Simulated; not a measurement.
**A single-molecule junction: trans-(CH=CH)1 chain with direct metal-carbon ends, between Pd atomic chains**

Where do the molecule's levels lie against the Fermi level, and what passes?

Main program and level: unnamed code; DFT PBE, plane waves, PAW; relaxation of a junction, electrodes held but for their tips, in the first sound run; inputs show where later runs differ.

### 1. The starting structure

The cell holds 16 atoms: 12 Pd, 2 C and 2 H. Cell: a = 9.560 Å, b = 7.000 Å, c = 32.252 Å, α = 90.0°, β = 90.0°, γ = 90.0°. Electrodes: Pd atomic chain; the apex atoms were set 4.972 Å apart; the free molecule is C=C. Regions: lower lead, 6 atoms (6 Pd); bridge, 4 atoms (2 C and 2 H); upper lead, 6 atoms (6 Pd). Vacuum lies along a and b. The structure is stacked along c, and the current runs across the ab planes.

### 2. Relaxation of the scattering region

The bridge and the electrodes' tips relax, while 8 atoms stay at the lead's spacing, so that the ends still repeat as a lead. A lower cutoff serves here, since only the geometry is wanted.

File input.yaml:

```yaml
crystal:
  lattice:
    - [9.56, 0.0, 0.0]
    - [0.0, 7.0, 0.0]
    - [0.0, 0.0, 32.2519787294]
  atoms:
    - { symbol: Pd, position: [0.499999782, 0.499998667, 0.0], spin: 0.6 }
    - { symbol: Pd, position: [0.499999782, 0.499998667, 0.076894507], spin: 0.6 }
    - { symbol: Pd, position: [0.499999782, 0.499998667, 0.153789014], spin: 0.6 }
    - { symbol: Pd, position: [0.499999782, 0.499998667, 0.230683521], spin: 0.6 }
    - { symbol: Pd, position: [0.499999782, 0.499998667, 0.307578027], spin: 0.6 }
    - { symbol: Pd, position: [0.499999782, 0.499998667, 0.384472534], spin: 0.6 }
    - { symbol: C, position: [0.450048048, 0.500001333, 0.447074753] }
    - { symbol: C, position: [0.549951897, 0.500001096, 0.476030766] }
    - { symbol: H, position: [0.340165623, 0.500001058, 0.455554307] }
    - { symbol: H, position: [0.659834377, 0.500001132, 0.4675513] }
    - { symbol: Pd, position: [0.499999782, 0.499998667, 0.538632959], spin: 0.6 }
    - { symbol: Pd, position: [0.499999782, 0.499998667, 0.615527466], spin: 0.6 }
    - { symbol: Pd, position: [0.499999782, 0.499998667, 0.692421973], spin: 0.6 }
    - { symbol: Pd, position: [0.499999782, 0.499998667, 0.769316479], spin: 0.6 }
    - { symbol: Pd, position: [0.499999782, 0.499998667, 0.846210986], spin: 0.6 }
    - { symbol: Pd, position: [0.499999782, 0.499998667, 0.923105493], spin: 0.6 }
magnetization:
  spin_polarized: true
kpoints:
  mp_grid: { grid: [1, 1, 1] }
scf:
  occupations: { method: fermi_dirac, width: 0.1 }
hamiltonian:
  xc: pbe
relax:
  constraints: [{ sites: [0, 1, 2, 3, 12, 13, 14, 15] }]
  f_tol: 0.07
  max_steps: 30
basis:
  ecutwfc: "340 eV"
```

Command:

```sh
dft run input.yaml --threads 8 --pin off --max-ram 16384MiB --backend cpu --events-out ev --progress --plain --runs-dir out
```

Numbers of over 12 decimals in the logs are rounded to 6 here.

Output:

```text
Warning: the atoms were moved onto the symmetric positions of the space group found under crystal.symmetry.tolerance 1.0e-5 (fractional; no operation is sought that the atoms, as they stand in a round, miss by more than twice it, and no atom is moved by as much as it), and the run uses the moved positions. Before a round's move an operation carried an atom to 2.86e-5 Å from where it should land, the largest such dist [...]
Warning: basis.ecutwfc = 340 eV is below the records' recommended 420 eV, and the density's cutoff is lower with it unless basis.ecutrho_ratio is high enough to keep the records' density cutoff: compare with a run at a higher cutoff
Engine: dft, aarch64-unknown-linux-gnu
Pseudopotentials: kind: paw
Pseudopotential: Pd, paw, valence charge 18, recommended cutoff 420 eV (normal), Pd.paw
Pseudopotential: C, paw, valence charge 4, recommended cutoff 420 eV (normal), C.paw
Pseudopotential: H, paw, valence charge 1, recommended cutoff 420 eV (normal), H.paw
Functional definition: PBE
  parameter kappa = 0.804
  parameter beta = 0.066725
  exchange = pbe_x(kappa = kappa, mu = beta*pi^2/3)
  correlation = pbe_c(beta = beta)
Crystal: 16 atoms, lattice volume = 2158.302 Å³
Basis set: ecut = 340 eV, 30841 PW (Γ), exchange–correlation on 120×90×400 points (8 copies of the dense FFT grid, shifted against one another)
Bands: 140, of which v1, the nominal top of the filled ones, is band 113 counted from 1 (112 counted from 0)
Symmetry: 4 space group operations
Space group: P2/m (ITA 10), of the structure as read, at distance tolerance 1.3e-4 Å
Magnetic group: BNS 10.42 (UNI 49), of the structure as read, at distance tolerance 1.3e-4 Å
k-points: 1
Non-local potential: Pd, projectors of the file, l = 0: 2, l = 1: 2, l = 2: 2, l = 3: 1
Non-local potential: C, projectors of the file, l = 0: 2, l = 1: 2, l = 2: 1
Non-local potential: H, projectors of the file, l = 0: 2, l = 1: 1
PAW form: soft (Blöchl's): semilocal exchange-correlation on the pseudo side does not see the compensation charge
PAW one-centre angular grid: Pd, 590 points (default); XC on 64 Gauss nodes
PAW one-centre angular grid: C, 110 points (default); XC on 64 Gauss nodes
PAW one-centre angular grid: H, 110 points (default); XC on 64 Gauss nodes
Initial density: superposition of atomic densities (neutral atoms: chi_scale 0, normalization atom)
Starting moments: Σ|m| = 7.2 μB on 12 of 16 sites
Initial wavefunctions: pseudopotential atomic-orbital guess
Functional: x = pbe(κ = 0.804, μ = 0.219515), c = pbe(β = 0.066725)
SCF iter   1: F=—  HF=-84197.329827 eV  |F-HF|=—  |Δ(HF+E_count)|=         —  Δρ=3.71e-2 (↑3.71e-2 ↓2.73e-2)  dr2=1.75e2  dr2_m=1.20e0  M=3.163 μB ∫|m|=3.347 μB  β_m=0.30  ethr=3.10e-3  ⟨swp⟩=8.0  Hψ=1264  notcnv=0
preconditioner: auto → LDOS  [metal: Δε(μ)=0.146 eV  Ē_g=3.882 eV  σ=0.100 eV  W_gap=0.35  n_scr=230 (ndim 8)  ℏωp=9.0 eV  f_vac=0.765  D(μ)=23.64/eV (n_scr^D=108)]
spin=Collinear: LDOS preconditioning applied to the charge; magnetization (m = ρ↑ − ρ↓) channel mixes plain (no charge-response kernel on spin).
SCF iter   2: F=—  HF=-84183.813560 eV  |F-HF|=—  |Δ(HF+E_count)|=    1.35e1  Δρ=2.02e-2 (↑2.02e-2 ↓1.61e-2)  dr2=6.06e1  dr2_m=5.14e-1  M=3.643 μB ∫|m|=3.752 μB  β_m=0.30  ethr=3.10e-3  ⟨swp⟩=4.5  Hψ=516  notcnv=0  defer=8
SCF iter   3: F=—  HF=-84176.751927 eV  |F-HF|=—  |Δ(HF+E_count)|=    7.06e0  Δρ=7.34e-3 (↑5.85e-3 ↓7.34e-3)  dr2=5.15e0  dr2_m=1.80e-1  M=4.624 μB ∫|m|=4.650 μB  β_m=0.30  ethr=3.10e-3  ⟨swp⟩=3.0  Hψ=519  notcnv=0  defer=12
SCF iter   4: F=—  HF=-84176.374968 eV  |F-HF|=—  |Δ(HF+E_count)|=   3.77e-1  Δρ=3.65e-3 (↑3.65e-3 ↓3.35e-3)  dr2=6.74e-1  dr2_m=9.37e-2  M=4.639 μB ∫|m|=4.658 μB  β_m=0.30  ethr=2.28e-3  ⟨swp⟩=3.0  Hψ=497  notcnv=0  defer=22
SCF iter   5: F=—  HF=-84176.492282 eV  |F-HF|=—  |Δ(HF+E_count)|=   1.17e-1  Δρ=2.56e-3 (↑2.56e-3 ↓2.10e-3)  dr2=3.73e-1  dr2_m=5.25e-2  M=4.613 μB ∫|m|=4.633 μB  β_m=0.30  ethr=2.98e-4  ⟨swp⟩=2.0  Hψ=334  notcnv=0  defer=22
SCF iter   6: F=—  HF=-84176.587228 eV  |F-HF|=—  |Δ(HF+E_count)|=   9.49e-2  Δρ=1.43e-3 (↑1.43e-3 ↓1.33e-3)  dr2=1.06e-1  dr2_m=3.17e-2  M=4.568 μB ∫|m|=4.587 μB  β_m=0.30  ethr=1.65e-4  ⟨swp⟩=2.0  Hψ=420  notcnv=0  defer=22
SCF iter   7: F=—  HF=-84176.596717 eV  |F-HF|=—  |Δ(HF+E_count)|=   9.49e-3  Δρ=1.11e-3 (↑9.99e-4 ↓1.11e-3)  dr2=1.21e-2  dr2_m=1.96e-2  M=4.552 μB ∫|m|=4.571 μB  β_m=0.30  ethr=4.69e-5  ⟨swp⟩=1.0  Hψ=322  notcnv=0  defer=22
Mixer restart at iter 7: flushing history
spin-set hold released at iteration 7 (site moments contracting): the magnetisation degrees of freedom join the quasi-Newton model from the next iteration; the mixer history was flushed
SCF iter   8: F=—  HF=-84176.600484 eV  |F-HF|=—  |Δ(HF+E_count)|=   3.77e-3  Δρ=8.46e-4 (↑7.64e-4 ↓8.46e-4)  dr2=7.08e-3  dr2_m=1.17e-2  M=4.546 μB ∫|m|=4.564 μB  β_m=0.65  ethr=5.33e-6  ⟨swp⟩=2.0  Hψ=296  notcnv=0  defer=22
SCF iter   9: F=—  HF=-84176.608312 eV  |F-HF|=—  |Δ(HF+E_count)|=   7.83e-3  Δρ=2.52e-4 (↑1.51e-4 ↓2.52e-4)  dr2=2.67e-3  dr2_m=6.49e-4  M=4.529 μB ∫|m|=4.546 μB  β_m=0.82  ethr=3.13e-6  ⟨swp⟩=2.0  Hψ=418  notcnv=0  defer=22
SCF iter  10: F=—  HF=-84176.608735 eV  |F-HF|=—  |Δ(HF+E_count)|=   4.23e-4  Δρ=1.35e-4 (↑7.04e-5 ↓1.35e-4)  dr2=1.14e-3  dr2_m=1.25e-4  M=4.525 μB ∫|m|=4.541 μB  β_m=0.91  ethr=1.18e-6  ⟨swp⟩=2.0  Hψ=263  notcnv=0  defer=22
SCF iter  11: F=—  HF=-84176.608971 eV  |F-HF|=—  |Δ(HF+E_count)|=   2.36e-4  Δρ=6.69e-5 (↑6.69e-5 ↓5.06e-5)  dr2=1.91e-4  dr2_m=2.70e-5  M=4.523 μB ∫|m|=4.538 μB  β_m=0.80  ethr=5.04e-7  ⟨swp⟩=2.5  Hψ=378  notcnv=0  defer=22
SCF iter  12: F=-84176.608971 eV  HF=-84176.608985 eV  |F-HF|=1.36e-5  |Δ(HF+E_count)|=   1.36e-5  Δρ=3.73e-5 (↑2.71e-5 ↓3.73e-5)  dr2=2.75e-5  dr2_m=1.83e-5  M=4.522 μB ∫|m|=4.537 μB  ethr=4.42e-8  ⟨swp⟩=3.0  Hψ=902  notcnv=0
SCF 1 converged in 12 iterations: F = -84176.608971 eV  dr2 = 2.75e-5
  greatest PAW one-centre occupation: 0.999 electrons in one spin orbital (limit 2), on the Pd atom at site 12 (counted from 0), in its partial waves of l = 0
relax step   1: F+E_penalty+E_count = -84176.60897120 eV  Δ(F+E_penalty+E_count) = +0.000e0 eV  max|allowed force component| = 1.284e0 eV/Å  Δτ_max = 0.0000 Å  (12 SCF iters, dr2 threshold 1.00e-4 eV, accepted)
Initial density: handed on by an earlier stage of this run
Starting moments: Σ|m| = 7.2 μB on 12 of 16 sites; this step starts from the density that it was given
Initial wavefunctions: those handed on with the density
iter 1 solved again at ethr=2.13e-4 eV; its pass at ethr=3.10e-3 eV (dr2=4.81e-1 eV) is discarded
[...]
relax step   5: F+E_penalty+E_count = -84177.06686079 eV  Δ(F+E_penalty+E_count) = -1.388e-2 eV  max|allowed force component| = 1.140e-1 eV/Å  Δτ_max = 0.0863 Å  (12 SCF iters, dr2 threshold 2.05e-5 eV, accepted)
[...]
relax step   6: F+E_penalty+E_count = -84177.06720075 eV  Δ(F+E_penalty+E_count) = -3.400e-4 eV  max|allowed force component| = 8.547e-2 eV/Å  Δτ_max = 0.0420 Å  (17 SCF iters, accepted)
SCF iter   1: F=—  HF=-84177.068406 eV  |F-HF|=—  |Δ(HF+E_count)|=         —  Δρ=1.62e-4 (↑1.48e-4 ↓1.62e-4)  dr2=1.41e-3  dr2_m=5.39e-5  M=4.588 μB ∫|m|=4.603 μB  β_m=0.30  ethr=3.99e-6  ⟨swp⟩=3.0  Hψ=502  notcnv=0  defer=18
preconditioner: auto → LDOS  [metal: Δε(μ)=0.008 eV  Ē_g=4.855 eV  σ=0.100 eV  W_gap=0.02  n_scr=230 (ndim 8)  ℏωp=9.1 eV  f_vac=0.748  D(μ)=32.61/eV (n_scr^D=170)]
spin=Collinear: LDOS preconditioning applied to the charge; magnetization (m = ρ↑ − ρ↓) channel mixes plain (no charge-response kernel on spin).
SCF iter   2: F=—  HF=-84177.068224 eV  |F-HF|=—  |Δ(HF+E_count)|=   1.82e-4  Δρ=1.09e-4 (↑9.72e-5 ↓1.09e-4)  dr2=6.54e-4  dr2_m=2.85e-5  M=4.589 μB ∫|m|=4.604 μB  β_m=0.53  ethr=6.24e-7  ⟨swp⟩=2.0  Hψ=335  notcnv=0  defer=18
SCF iter   3: F=—  HF=-84177.068106 eV  |F-HF|=—  |Δ(HF+E_count)|=   1.19e-4  Δρ=2.43e-5 (↑2.16e-5 ↓2.43e-5)  dr2=5.93e-5  dr2_m=2.12e-6  M=4.592 μB ∫|m|=4.606 μB  β_m=0.61  ethr=2.90e-7  ⟨swp⟩=3.0  Hψ=390  notcnv=0  defer=18
SCF iter   4: F=—  HF=-84177.067705 eV  |F-HF|=—  |Δ(HF+E_count)|=   4.01e-4  Δρ=1.31e-5 (↑1.31e-5 ↓1.06e-5)  dr2=1.66e-5  dr2_m=4.06e-7  M=4.593 μB ∫|m|=4.608 μB  β_m=0.67  ethr=2.63e-8  ⟨swp⟩=2.0  Hψ=393  notcnv=0  defer=18
SCF iter   5: F=—  HF=-84177.067710 eV  |F-HF|=—  |Δ(HF+E_count)|=   5.39e-6  Δρ=6.79e-6 (↑5.41e-6 ↓6.79e-6)  dr2=3.73e-6  dr2_m=2.94e-7  M=4.595 μB ∫|m|=4.610 μB  β_m=0.70  ethr=7.35e-9  ⟨swp⟩=2.0  Hψ=387  notcnv=0  defer=18
SCF iter   6: F=—  HF=-84177.067712 eV  |F-HF|=—  |Δ(HF+E_count)|=   1.47e-6  Δρ=2.99e-6 (↑2.98e-6 ↓2.99e-6)  dr2=5.87e-7  dr2_m=1.14e-7  M=4.597 μB ∫|m|=4.612 μB  β_m=0.83  ethr=1.65e-9  ⟨swp⟩=2.0  Hψ=394  notcnv=0  defer=18
SCF iter   7: F=—  HF=-84177.067712 eV  |F-HF|=—  |Δ(HF+E_count)|=   6.13e-7  Δρ=2.18e-6 (↑1.61e-6 ↓2.18e-6)  dr2=2.68e-7  dr2_m=4.44e-8  M=4.598 μB ∫|m|=4.613 μB  β_m=0.88  ethr=2.60e-10  ⟨swp⟩=3.0  Hψ=403  notcnv=0  defer=18
SCF iter   8: F=—  HF=-84177.067712 eV  |F-HF|=—  |Δ(HF+E_count)|=   1.50e-7  Δρ=1.59e-6 (↑1.09e-6 ↓1.59e-6)  dr2=1.41e-7  dr2_m=1.94e-8  M=4.599 μB ∫|m|=4.614 μB  β_m=0.80  ethr=1.19e-10  ⟨swp⟩=2.0  Hψ=428  notcnv=0  defer=18
iter 9 did not close the SCF: its close was put off for a magnetic moment that had not settled (scf_convergence_deferred on its scf_iter line)
SCF iter   9: F=-84177.067713 eV  HF=-84177.067713 eV  |F-HF|=8.60e-9  |Δ(HF+E_count)|=   2.40e-8  Δρ=8.98e-7 (↑8.98e-7 ↓7.61e-7)  dr2=2.60e-8  dr2_m=9.86e-9  M=4.600 μB ∫|m|=4.615 μB  β_m=0.90  ethr=4.42e-11  ⟨swp⟩=4.0  Hψ=769  notcnv=0
iter 10 did not close the SCF: its close was put off for a magnetic moment that had not settled (scf_convergence_deferred on its scf_iter line)
SCF iter  10: F=-84177.067713 eV  HF=-84177.067713 eV  |F-HF|=6.02e-9  |Δ(HF+E_count)|=   2.78e-8  Δρ=7.23e-7 (↑6.13e-7 ↓7.23e-7)  dr2=2.08e-8  dr2_m=6.71e-9  M=4.601 μB ∫|m|=4.616 μB  β_m=0.94  ethr=1.15e-11  ⟨swp⟩=1.5  Hψ=754  notcnv=0
iter 11 did not close the SCF: its close was put off for a magnetic moment that had not settled (scf_convergence_deferred on its scf_iter line)
SCF iter  11: F=-84177.067713 eV  HF=-84177.067713 eV  |F-HF|=6.53e-9  |Δ(HF+E_count)|=   1.75e-8  Δρ=4.78e-7 (↑4.53e-7 ↓4.78e-7)  dr2=9.02e-9  dr2_m=3.06e-9  M=4.601 μB ∫|m|=4.616 μB  β_m=0.96  ethr=9.20e-12  ⟨swp⟩=1.5  Hψ=749  notcnv=0
SCF iter  12: F=-84177.067713 eV  HF=-84177.067713 eV  |F-HF|=3.43e-9  |Δ(HF+E_count)|=   3.33e-9  Δρ=3.88e-7 (↑3.88e-7 ↓3.27e-7)  dr2=4.13e-9  dr2_m=1.79e-9  M=4.602 μB ∫|m|=4.617 μB  ethr=3.99e-12  ⟨swp⟩=1.0  Hψ=756  notcnv=0
SCF 7 converged in 12 iterations: F = -84177.067713 eV  dr2 = 4.13e-9
relax step   7: F+E_penalty+E_count = -84177.06771256 eV  Δ(F+E_penalty+E_count) = -5.118e-4 eV  max|allowed force component| = 4.957e-2 eV/Å  Δτ_max = 0.0071 Å  (12 SCF iters, accepted)
SCF converged after 12 iterations
Magnetization: 4.6018 μB (115.3009 up, 110.6991 down)
Absolute magnetization: 4.6166 μB (∫|ρ↑−ρ↓|, with the PAW one-centre terms)
Spin contamination: 0.0802 ħ² per cell (⟨S²⟩ above its minimum at these occupations)
Per-site moments (μB) at R_I (Å): [(0.284587, 1.023000), (0.356270, 1.023000), (0.407228, 1.023000), (0.416136, 1.023000), (0.329179, 1.056726), (0.079440, 0.818478), (0.00233313, 0.452460), (0.00233313, 0.452460), (0.000155745, 0.452460), (0.000155745, 0.452460), (0.079440, 0.818478), (0.329179, 1.056726), (0.416136, 1.023000), (0.407228, 1.023000), (0.356270, 1.023000), (0.284587, 1.023000)]
Free energy (F): -84177.067713 eV
Harris-Foulkes:  -84177.067713 eV  (|F-HF|=3.43e-9)
Internal energy: -84175.995377 eV  (E = F + TS)
E sigma→0 (E₀):  -84176.531545 eV
Entropy (-TS):   -1.072335 eV (-67.021 meV/atom)
Fermi energy:    -3.051402 eV
--- Per-component energies (eV) ---
  E_band       = -6426.929385
  E_kinetic    = 6384.941288
  E_local      = -73829.068987  (includes V_loc(G=0)·N_el)
  E_nonlocal   = 2690.403280
  E_hartree    = 32480.973498
  E_xc         = -2100.727463
  E_vxc        = -2627.362898  (∫ρ·V_xc dr)
  E_paw        = -45226.635219  (= ΣΔE_a)
  E_vpaw       = -4007.786262  (= ΣTr[D̂ρ^β])
  E_aug_tail   = 0.001696  (compensation charges beyond the density's cutoff)
  E_ewald      = -4575.883471
  E_smearing   = -1.072335  (= −TS)
  E_closure    = -0.000000  (closes the sum)
  Σ components = -84177.067713   (vs F -84177.067713, Δ=0.00e0)
--- Forces (eV/Å), atoms counted from 1 ---
  atom   1  Pd     0.01191280    -0.00000000     0.02057341
  atom   2  Pd    -0.00715353     0.00000000     0.03642067
  atom   3  Pd     0.00007742    -0.00000000     0.01807206
  atom   4  Pd    -0.00055196    -0.00000000     0.28029709
  atom   5  Pd    -0.00030196     0.00000000     0.00967884
  atom   6  Pd    -0.00131560    -0.00000000    -0.00455909
  atom   7  C      0.04493377     0.00000000     0.04956883
  atom   8  C     -0.04493377    -0.00000000    -0.04956883
  atom   9  H     -0.00552868    -0.00000000    -0.00162453
  atom  10  H      0.00552868     0.00000000     0.00162453
  atom  11  Pd     0.00131560     0.00000000     0.00455909
  atom  12  Pd     0.00030196    -0.00000000    -0.00967884
  atom  13  Pd     0.00055196     0.00000000    -0.28029709
  atom  14  Pd    -0.00007742     0.00000000    -0.01807206
  atom  15  Pd     0.00715353    -0.00000000    -0.03642067
  atom  16  Pd    -0.01191280     0.00000000    -0.02057341
  max |Σ_I F_I| component: 2.43e-17 eV/Å
--- Relaxed structure (7 steps of the walk, 7 accepted, 0 SCFs on fresh bases) ---
  F+E_penalty+E_count = -84177.06771256 eV   max|allowed force component| = 4.957e-2 eV/Å
  atoms:
    - { symbol: Pd, position: [0.500000, 0.5, 8.812499993626766e-9] }
    - { symbol: Pd, position: [0.500000, 0.5, 0.076895] }
    - { symbol: Pd, position: [0.500000, 0.5, 0.153789] }
    - { symbol: Pd, position: [0.500000, 0.5, 0.230684] }
    - { symbol: Pd, position: [0.478608, 0.5, 0.309860] }
    - { symbol: Pd, position: [0.549307, 0.5, 0.390052] }
    - { symbol: C, position: [0.457979, 0.5, 0.445298] }
    - { symbol: C, position: [0.542021, 0.5, 0.477808] }
    - { symbol: H, position: [0.343395, 0.5, 0.443552] }
    - { symbol: H, position: [0.656605, 0.5, 0.479554] }
    - { symbol: Pd, position: [0.450693, 0.5, 0.533053] }
    - { symbol: Pd, position: [0.521392, 0.5, 0.613246] }
    - { symbol: Pd, position: [0.500000, 0.5, 0.692422] }
    - { symbol: Pd, position: [0.500000, 0.5, 0.769316] }
    - { symbol: Pd, position: [0.500000, 0.5, 0.846211] }
    - { symbol: Pd, position: [0.500000, 0.5, 0.923106] }
```

Wall time 49 s (8 threads of Arm Neoverse V1, shared host); peak memory 1.8 GiB.

Step by step:

| step | energy less that of the first step (eV) | largest force component (eV/Å) |
| --- | --- | --- |
| 1 | 0.0000 | 1.2840 |
| 2 | -0.2599 | 0.6341 |
| 3 | -0.4293 | 0.4335 |
| 4 | -0.4440 | 0.2491 |
| 5 | -0.4579 | 0.1140 |
| 6 | -0.4582 | 0.0855 |
| 7 | -0.4587 | 0.0496 |

Forces are held to the 4 operations that the run works with; a distortion that breaks them can't arise in this run.

The atoms that moved most (Å):

| atom | dx | dy | dz | length |
| --- | --- | --- | --- | --- |
| Pd6 | 0.471 | 0.000 | 0.180 | 0.505 |
| Pd11 | -0.471 | 0.000 | -0.180 | 0.505 |
| H9 | 0.031 | 0.000 | -0.387 | 0.388 |
| H10 | -0.031 | 0.000 | 0.387 | 0.388 |
| Pd12 | 0.205 | 0.000 | -0.074 | 0.217 |
| Pd5 | -0.205 | 0.000 | 0.074 | 0.217 |
| C7 | 0.076 | 0.000 | -0.057 | 0.095 |
| C8 | -0.076 | 0.000 | 0.057 | 0.095 |

Numbers from this step:

* energy at zero smearing: -84176.5315 eV
* total moment: 4.602 μB
* absolute moment: 4.617 μB

Site moment by atom:

| atom | site moment (μB) |
| --- | --- |
| Pd1 | 0.285 |
| Pd2 | 0.356 |
| Pd3 | 0.407 |
| Pd4 | 0.416 |
| Pd5 | 0.329 |
| Pd6 | 0.079 |
| C7 | 0.002 |
| C8 | 0.002 |
| H9 | 0.000 |
| H10 | 0.000 |
| Pd11 | 0.079 |
| Pd12 | 0.329 |
| Pd13 | 0.416 |
| Pd14 | 0.407 |
| Pd15 | 0.356 |
| Pd16 | 0.285 |

The largest force component on a free atom ends at 0.050 eV/Å, under the limit of 0.07. The apex atoms end 4.71 Å apart, and their nearest bridge atoms lie at 1.98 Å (Pd–C) and 1.98 Å (Pd–C).

(Part 1 of 3 ends here.)

[Logs are printed without paths, hosts, clocks, repeated set-up lines and the standing remarks that a program may print on its own settings, such as how far it seeks lower states.]

[Hosts, paths, dates, database ids (printed as entryN), source tags and the programs' standing remarks are cut or masked in the printed files.]
